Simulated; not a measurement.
**SbP (model cell, started as NiAs type): a soft mode frozen in**

Wanted: the energy along a soft mode of SbP (model cell, started as NiAs type) and the structure at the end.

Method: DFT r2SCAN, scalar-relativistic, plane waves, PAW.

This is a report of a sequence of runs, with most program output left out.

The structure was built from a prototype and need not be the compound's stable phase.

## 1. Set-up

It takes space group P6_3/mmc (No. 194, hexagonal). Conventional cell: a = 3.810 Å, b = 3.810 Å, c = 7.138 Å, α = 90.00°, β = 90.00°, γ = 120.00°. Nearest to Sb lie 6 P at 2.83 Å. P has 6 Sb at 2.83 Å nearest. Farther neighbours are not listed.

## 2. Response at finite wavevector

The cell comes from relaxations at this level that are not shown. The mesh has a single point along some directions, so zone-edge points there are not solved. Linear response on a 2×2×1 q mesh gives force constants as far as a supercell of that size would.

input.yaml reads:

```yaml
crystal:
  lattice:
    - [3.8101862182, 2.9157e-06, 0.0]
    - [-1.9050956341, 3.2997166003, 0.0]
    - [0.0, 0.0, 7.137504629]
  atoms:
    - { symbol: Sb, position: [0.0, 0.0, 0.0] }
    - { symbol: Sb, position: [0.0, 0.0, 0.5] }
    - { symbol: P, position: [0.3333333333, 0.6666666667, 0.25] }
    - { symbol: P, position: [0.6666666667, 0.3333333333, 0.75] }
kpoints:
  mp_grid: { grid: [12, 12, 6] }
hamiltonian:
  xc: r2scan
scf:
  occupations: { method: methfessel_paxton, width: 0.2 }
output:
  eigenvalues: true
phonons:
  method: dfpt
  qmesh: [2, 2, 1]
  temperatures: { t_max: 1000, t_step: 50 }
  qpath:
    path:
      - [[0.0, 0.0, 0.0], [0.5, 0.0, 0.0], [0.33333333, 0.33333333, 0.0], [0.0, 0.0, 0.0], [0.0, 0.0, 0.5], [0.5, 0.0, 0.5], [0.33333333, 0.33333333, 0.5], [0.0, 0.0, 0.5]]
      - [[0.5, 0.0, 0.5], [0.5, 0.0, 0.0]]
      - [[0.33333333, 0.33333333, 0.5], [0.33333333, 0.33333333, 0.0]]
    npoints: 10
```

Launch:

```console
> dft run input.yaml --threads 4 --pin off --max-ram 7168MiB --backend cpu --events-out ev --progress --plain --runs-dir out
```

Run time: 19 min. Hardware: 4 threads of Arm Neoverse V1, shared host; peak memory 4.1 GiB; 74 min of CPU time.

This step gave:

- volume per atom: 22.43 Å³
- gap on the k-mesh: 0 eV
- sum-rule residual before enforcement: 1.89e-4 eV/Å²
- point group: 6/mmm
- highest optical mode at the zone centre (no LO-TO term): 217.4 cm⁻¹
- lowest optical zone-centre mode: -215.0 cm⁻¹
- lowest mode on the q mesh (acoustic modes at Γ apart): -215.0 cm⁻¹
- highest frequency at a solved wavevector (no LO-TO term at Γ): 225.7 cm⁻¹

Frequencies (cm⁻¹) solved at each irreducible wavevector; negative means imaginary. Frequencies by wavevector, by row:

```csv
q in reciprocal lattice units,star,mode 1,mode 2,mode 3,mode 4,mode 10,mode 11,mode 12
0 0 0,1,-215,0,0,0,191.8,191.8,217.4
0 -0.5 0,3,-169.4,31.3,49.7,83,209.8,215.6,225.7
```

Symmetry leaves 2 wavevectors to solve. The lowest mode among them, the acoustic zeros apart, lies at Γ and is imaginary, 215.0i cm⁻¹, so the energy falls along it.

## 3. The mode frozen in, largest atomic shift 0 Å

The mode followed lies at Γ with frequency 215.0i cm⁻¹, the softest among the wavevectors solved. At small amplitude the distorted cell has space group no. 186 by a symmetry search on the positions. The undistorted cell that holds it gives the zero of energy on the same k mesh.

input.yaml, the sections that differ from step 2:

```yaml
output:
  forces: true
  stress: true
  eigenvalues: true
# crystal, kpoints, hamiltonian, scf: as in step 2
# phonons: removed
```

Elapsed: 6 s, on 4 threads; peak memory 0.68 GiB.

Numbers from this step:

```
pressure                         : 9.43e-4 GPa
energy from the undistorted cell : 0 meV/atom
```

The run ends at a pressure of 0.00 GPa.

## 4. The mode frozen in, largest atomic shift 0.32 Å

The atoms are moved along the unstable eigenvector, the largest shift by 0.32 Å, with the cell fixed.

input.yaml, the sections that differ from step 3:

```yaml
crystal:
  lattice:
    - [3.8101862182, 2.9157e-06, 0.0]
    - [-1.9050956341, 3.2997166003, 0.0]
    - [0.0, 0.0, 7.137504629]
  atoms:
    - { symbol: Sb, position: [0.0, 0.0, 0.0114049371] }
    - { symbol: Sb, position: [0.0, 0.0, 0.5114049371] }
    - { symbol: P, position: [0.3333333333, 0.6666666667, 0.2051664039] }
    - { symbol: P, position: [0.6666666667, 0.3333333333, 0.7051664039] }
# kpoints, hamiltonian, scf, output: as in step 3
```

Elapsed: 9.8 s, on 4 threads; peak memory 0.59 GiB.

Numbers from this step:

| Property | Result |
| --- | --- |
| pressure | 6.466 GPa |
| energy from the undistorted cell | -58.59 meV/atom |

The energy, extrapolated to zero smearing, is -58.59 meV/atom against the undistorted cell.

The run ends at a pressure of 6.47 GPa, with forces up to 0.12 eV/Å.

## 5. Energy along the mode, all amplitudes (two of the runs are shown above)

An imaginary frequency means negative curvature, so the energy should fall and then rise again as anharmonic terms take over.

Numbers from this step:

```yaml
depth_at_the_lowest_point_sampled: 58.59 meV/atom
largest_atomic_shift_at_that_point: 0.32 Å
```

Table of energy from the parent by largest atomic shift:

```csv
largest atomic shift (Å),energy from the parent (meV/atom)
0.000,0
0.040,-2.62
0.080,-9.80
0.140,-25.5
0.220,-48.2
0.320,-58.6
0.450,-4.38
0.600,194
```

Displacement at unit largest shift by atom:

```csv
atom,x (Å),y (Å),z (Å),size
Sb1,0.00,0.00,0.25,0.25
Sb2,0.00,0.00,0.25,0.25
P3,0.00,0.00,-1.00,1.00
P4,0.00,0.00,-1.00,1.00
```

The lowest of the steps tried is at 0.32 Å, 58.6 meV/atom below the parent; the bottom of the well need not coincide with a step.

## 6. Relaxation from the frozen mode

Starting from the lowest point found, all atoms and the cell are let go, so that strain and other modes of the same symmetry can join in.

input.yaml: that of step 4 with these lines changed.

```diff
@@ -20 +20,10 @@
   eigenvalues: true
+  write_density: true
+  write_potential: true
+  elf: true
+  volumetric_format: npy
+relax:
+  adjacent_minimum: "off"
+  f_tol: 0.002
+  max_steps: 120
+  cell: { stress_tol: 0.03 }
```

Wall time 2.3 min (4 threads); peak memory 0.74 GiB; 9.1 min of CPU time.

Relaxation path:

```csv
step,energy less that of the first step (eV),largest force component (eV/Å),pressure (GPa),volume (Å³)
1,0.0000,0.1221,6.47,89.74
2,-0.2463,0.3156,1.24,96.20
3,-0.3828,0.3286,-0.11,100.44
4,-0.4698,0.0719,0.18,104.19
5,-0.5038,0.2455,-0.32,106.05
6,-0.5153,0.0083,-0.07,108.53
7,-0.5153,0.0003,0.00,108.33
8*,-0.5221,0.0018,0.08,108.33
9,-0.5230,0.0047,0.07,109.16
10,-0.5231,0.0002,-0.01,109.58
11*,-0.5232,0.0002,-0.01,109.58
```

Relaxation steps marked * repeat the geometry before them on a plane-wave basis chosen anew for their cell, so energy and pressure can jump there.

The run keeps the 12 symmetry operations that it works with, so distortions that break them were not tested.

```csv
cell as run,before,after,change
a (Å),3.810,3.774,-0.9 %
b (Å),3.810,3.774,-0.9 %
c (Å),7.138,8.882,+24.4 %
volume (Å³/atom),22.43,27.39,+22.1 %
```

The atoms that moved most (Å, as changes of fractional coordinates times the final cell):

```csv
atom,dx,dy,dz,length
P4,0.000,0.000,-0.163,0.163
Sb1,0.000,0.000,0.163,0.163
Sb2,0.000,0.000,0.163,0.163
P3,0.000,0.000,-0.163,0.163
```

Final coordinates:

```xyz
4
Lattice="3.7742 0.0000 0.0000 -1.8871 3.2686 0.0000 0.0000 0.0000 8.8824" Properties=species:S:1:pos:R:3 pbc="T T T"
Sb    0.0000    0.0000    0.2638
Sb    0.0000    0.0000    4.7050
P     0.0000    2.1790    1.6598
P     1.8871    1.0895    6.1010
```

This step gave:

```yaml
pressure: -0.005423 GPa
volume_per_atom: 27.39 Å³
```

Electrostatic potential energy in the ac plane at fractional y = 0.000, with atoms of Sb within 0.2 Å of it. With pseudopotentials it is smooth inside the atoms' cores, unlike the true potential.

Ten even steps from '0' (-20 eV) to '9' (11 eV), each cell a mean:
```
00147899986300
33578999998653
78899999999988
99999999999999
99999999999999
99999998999999
99999888889999
77888877888887
23578888888643
00047888886200
00015899874000
00025899975100
00147899986300
33578999998643
78899999999988
99999999999999
99999999999999
99999998999999
99999888889999
77888877888887
23578888888643
00147888886300
00015899874000
00015899974000
```
Columns run along a (3.8 Å; values clipped at the 3rd and 97th percentile), rows up along c (8.9 Å). Atoms in or near the plane, at fractional coordinates: Sb at (0.00, 0.03), Sb at (0.00, 0.53).

Valence density in the ac plane at fractional y = 0.000, with atoms of Sb within 0.2 Å of it. It is the smooth field of the valence electrons, not physical close to the nuclei.

Ten steps, logarithmic in the rise over the least value, from '0' (0 e/Å³) to '9' (18 e/Å³), each cell a mean:
```
76421000011356
33211000001223
11100000000111
00000000000000
00000000000000
00000011100000
00001111111000
11111111111111
32221111111223
76422111112346
98632111112479
98632100012479
76421000011356
33211000001223
11100000000111
00000000000000
00000000000000
00000011100000
00001111111000
11111111111111
33221111111223
76422111112346
98632111112479
98632100012479
```
Columns run along a (3.8 Å), rows up along c (8.9 Å). Atoms in or near the plane, at fractional coordinates: Sb at (0.00, 0.03), Sb at (0.00, 0.53).

ELF in the ac plane at fractional y = 0.000, with atoms of Sb within 0.2 Å of it. It is the smooth field of the valence electrons, not physical close to the nuclei.

Values, 24 rows by 14 columns, each cell a mean:
```
0.13 0.20 0.35 0.47 0.52 0.39 0.15 0.08 0.20 0.45 0.51 0.44 0.31 0.17
0.48 0.51 0.57 0.63 0.56 0.30 0.09 0.05 0.13 0.38 0.59 0.62 0.55 0.50
0.71 0.71 0.68 0.52 0.30 0.12 0.05 0.05 0.06 0.16 0.35 0.59 0.69 0.71
0.47 0.41 0.29 0.15 0.09 0.10 0.15 0.17 0.13 0.09 0.10 0.19 0.33 0.43
0.08 0.07 0.06 0.08 0.17 0.32 0.47 0.52 0.44 0.28 0.14 0.07 0.06 0.07
0.04 0.05 0.09 0.20 0.38 0.57 0.68 0.70 0.66 0.53 0.34 0.15 0.08 0.05
0.13 0.15 0.21 0.36 0.53 0.65 0.70 0.71 0.69 0.62 0.49 0.31 0.19 0.14
0.25 0.28 0.36 0.49 0.60 0.66 0.67 0.67 0.67 0.65 0.57 0.44 0.33 0.27
0.26 0.27 0.32 0.46 0.59 0.63 0.62 0.61 0.62 0.63 0.57 0.41 0.30 0.26
0.11 0.16 0.25 0.34 0.47 0.54 0.49 0.47 0.51 0.53 0.44 0.31 0.22 0.14
0.00 0.02 0.14 0.31 0.39 0.43 0.33 0.29 0.36 0.43 0.37 0.27 0.10 0.01
0.00 0.02 0.16 0.36 0.41 0.39 0.22 0.16 0.26 0.41 0.40 0.31 0.11 0.01
0.13 0.20 0.35 0.47 0.51 0.39 0.15 0.09 0.20 0.45 0.51 0.44 0.31 0.17
0.47 0.50 0.57 0.62 0.56 0.30 0.09 0.05 0.13 0.38 0.59 0.61 0.55 0.49
0.71 0.71 0.68 0.54 0.31 0.12 0.05 0.05 0.06 0.16 0.36 0.60 0.70 0.71
0.48 0.42 0.29 0.14 0.08 0.09 0.13 0.16 0.12 0.08 0.09 0.18 0.33 0.44
0.06 0.05 0.05 0.08 0.16 0.33 0.49 0.53 0.45 0.28 0.14 0.06 0.05 0.06
0.04 0.05 0.09 0.20 0.39 0.58 0.68 0.70 0.66 0.53 0.34 0.15 0.08 0.05
0.14 0.15 0.22 0.36 0.53 0.65 0.70 0.70 0.69 0.62 0.49 0.31 0.20 0.15
0.24 0.27 0.35 0.48 0.59 0.66 0.67 0.67 0.67 0.65 0.58 0.44 0.33 0.26
0.25 0.27 0.32 0.46 0.59 0.63 0.62 0.60 0.62 0.63 0.57 0.41 0.30 0.26
0.12 0.16 0.25 0.35 0.48 0.54 0.49 0.47 0.51 0.54 0.45 0.31 0.23 0.15
0.00 0.02 0.14 0.31 0.39 0.43 0.33 0.29 0.36 0.43 0.37 0.27 0.10 0.01
0.00 0.02 0.15 0.35 0.41 0.39 0.22 0.16 0.26 0.41 0.40 0.31 0.10 0.01
```
Columns run along a (3.8 Å), rows up along c (8.9 Å). Atoms in or near the plane, at fractional coordinates: Sb at (0.00, 0.03), Sb at (0.00, 0.53).

The distorted start has space group P6_3mc; the relaxation ends in P6_3mc.

## 7. The new phase in its own primitive cell

The relaxed structure is symmetrised, reduced to its primitive cell and relaxed tightly, as its phonons need.

input.yaml reads:

```yaml
crystal:
  lattice:
    - [3.7742193329, 0.0, 0.0]
    - [-1.8871096664, 3.2685698217, 0.0]
    - [0.0, 0.0, 8.8823733917]
  atoms:
    - { symbol: Sb, position: [0.0, 0.0, 0.0297029761] }
    - { symbol: Sb, position: [0.0, 0.0, 0.5297029761] }
    - { symbol: P, position: [0.3333333333, 0.6666666667, 0.1868683649] }
    - { symbol: P, position: [0.6666666667, 0.3333333333, 0.6868683649] }
kpoints:
  mp_grid: { grid: [15, 15, 6] }
hamiltonian:
  xc: r2scan
scf:
  occupations: { method: methfessel_paxton, width: 0.2 }
output:
  forces: true
  stress: true
  eigenvalues: true
relax:
  adjacent_minimum: "off"
  f_tol: 0.001
  max_steps: 60
  cell: { stress_tol: 0.01 }
```

The job ended after 1.7 min (4 threads; peak memory 0.81 GiB).

The steps of the relaxation:

```csv
step,energy less that of the first step (eV),largest force component (eV/Å),pressure (GPa),volume (Å³)
1,0.0000,0.0017,0.00,109.58
2,0.0000,0.0066,0.00,109.55
3,0.0000,0.0002,0.00,109.58
4,0.0000,0.0014,0.00,109.62
5,0.0000,0.0000,0.00,109.66
6*,0.0000,0.0000,0.00,109.66
```

Relaxation steps marked * repeat the geometry before them on a plane-wave basis chosen anew for their cell, so energy and pressure can jump there. Relaxation step 2 was tried and not accepted.

Forces are held to the 12 operations that the run works with; a distortion that breaks them can't arise in this run.

```csv
"conventional cell, symmetrised",before,after,change
a (Å),3.774,3.773,-0.0 %
b (Å),3.774,3.773,-0.0 %
c (Å),8.882,8.893,+0.1 %
volume (Å³/atom),27.39,27.42,+0.1 %
```

The relaxed structure:

```cif
data_structure
_symmetry_space_group_name_H-M 'P 1'
_symmetry_Int_Tables_number 1
_cell_length_a 3.7734
_cell_length_b 3.7734
_cell_length_c 8.8933
_cell_angle_alpha 90.000
_cell_angle_beta 90.000
_cell_angle_gamma 120.000
_cell_volume 109.66
loop_
_atom_site_label
_atom_site_type_symbol
_atom_site_fract_x
_atom_site_fract_y
_atom_site_fract_z
_atom_site_occupancy
Sb1 Sb 0.00000 0.00000 0.02977 1
Sb2 Sb 0.00000 0.00000 0.52977 1
P3 P 0.33333 0.66667 0.18680 1
P4 P 0.66667 0.33333 0.68680 1
```

This step gave:

| Quantity | Value |
| --- | --- |
| pressure | 2.65e-4 GPa |
| volume per atom | 27.42 Å³ |

The largest force component left is 0.046 meV/Å and the pressure is 0.000 GPa, within the tolerances set. The cell now holds 27.42 Å³/atom.

## 8. Modes of the new phase, k-mesh 15×15×6

A relaxed structure may still be a saddle point, so its zone-centre modes are computed. No field response is asked, since the mesh shows no gap.

input.yaml, the sections that differ from step 7:

```yaml
crystal:
  lattice:
    - [3.7733867512, 0.0, 0.0]
    - [-1.8866933756, 3.2678487849, 0.0]
    - [0.0, 0.0, 8.8932645508]
  atoms:
    - { symbol: Sb, position: [0.0, 0.0, 0.0297726114] }
    - { symbol: Sb, position: [0.0, 0.0, 0.5297726114] }
    - { symbol: P, position: [0.3333333333, 0.6666666667, 0.1867987296] }
    - { symbol: P, position: [0.6666666667, 0.3333333333, 0.6867987296] }
output:
  eigenvalues: true
phonons:
  method: dfpt
# kpoints, hamiltonian, scf: as in step 7
# relax: removed
```

It took 13 min on 4 threads; peak memory 5.4 GiB.

This step gave:

| Property | Result |
| --- | --- |
| sum-rule residual before enforcement | 2.75e-4 eV/Å² |
| point group | 6mm |
| highest optical mode at the zone centre (no LO-TO term) | 342.0 cm⁻¹ |
| lowest optical zone-centre mode | 36.2 cm⁻¹ |

Patterns of degenerate modes are one choice out of their space. Modes at Γ, with each element's share of the kinetic energy:

```csv
mode,frequency (cm⁻¹),symmetry,Sb %,P %
1,0.0,acoustic,80,20
2,0.0,acoustic,80,20
3,0.0,acoustic,80,20
4,36.2,E2,81,19
5,36.2,E2,81,19
6,49.8,B1,79,21
7,275.8,E1,20,80
8,275.8,E1,20,80
9,278.1,E2,19,81
10,278.1,E2,19,81
11,341.3,B1,21,79
12,342.0,A1,20,80
```

Displacements in mode 5 (36.2 cm⁻¹), the largest set to 1:
```
Sb1 -1.00 -0.39  0.00
Sb2  1.00  0.39  0.00
P3  -0.96 -0.38  0.00
P4   0.96  0.38  0.00
```

Displacements in mode 12 (342.0 cm⁻¹), the largest set to 1:
```
Sb1  0.00  0.00 -0.25
Sb2  0.00  0.00 -0.25
P3   0.00  0.00  1.00
P4   0.00  0.00  1.00
```

Before it was imposed, the acoustic sum rule was missed by 2.7e-4 eV/Å². Small misses are needed for a sound result but don't prove that mesh and cutoff are converged. The lowest optical mode is real, 36.2 cm⁻¹.

## 9. Outcome

```yaml
unstable_mode_of_the_parent: q = (0, 0, 0), 215i cm⁻¹
depth_at_the_lowest_point_sampled: 58.6 meV/atom
largest_atomic_shift_at_that_point: 0.32 Å
space_group_reached_within_0p01_a: P6_3mc
energy_gained_over_the_parent_first_relaxation_on_the_mesh_of_the_frozen_mode: 189 meV/atom
volume_per_atom_phase_reached: 27.4 Å³
lowest_optical_zone_centre_mode_phase_reached: 36.2 cm⁻¹
highest_optical_mode_at_the_zone_centre_no_lo_to_term_phase_reached: 342 cm⁻¹
```

**Reading.** Along this mode the structure falls into P6_3mc, 189 meV/atom below the parent. At the parent's cell the well is 58.59 meV/atom deep on the steps tried, with its lowest point at a shift of 0.32 Å. Relaxing atoms and cell changes the gain by +130.78 meV/atom against the lowest step (energies at zero smearing). Most of the total comes from this relaxation. The new phase has no imaginary mode at the zone centre of its cell; other wavevectors were not checked. Each path keeps the symmetry of its pattern, so a lower phase may lie along a pattern not tried. The q mesh is too sparse to interpolate, so only the solved wavevectors are given. Where the functional closes the gap at Γ, the partly filled states at that one point of a Γ-centred mesh soften the zone-centre modes by up to a few per cent. With no gap, or one that is small against the smearing, the frequencies hang on the k mesh and the smearing, most of all near Kohn anomalies. Spin-orbit coupling is left out, which can matter for the heavy elements here. The starting cell was built on a prototype and not taken from a measurement, so the phase need not exist.

[Logs are printed without paths, hosts, clocks, repeated set-up lines and the standing remarks that a program may print on its own settings, such as how far it seeks lower states.]

[Hosts, paths, dates, database ids (printed as entryN), source tags and the programs' standing remarks are cut or masked in the printed files.]
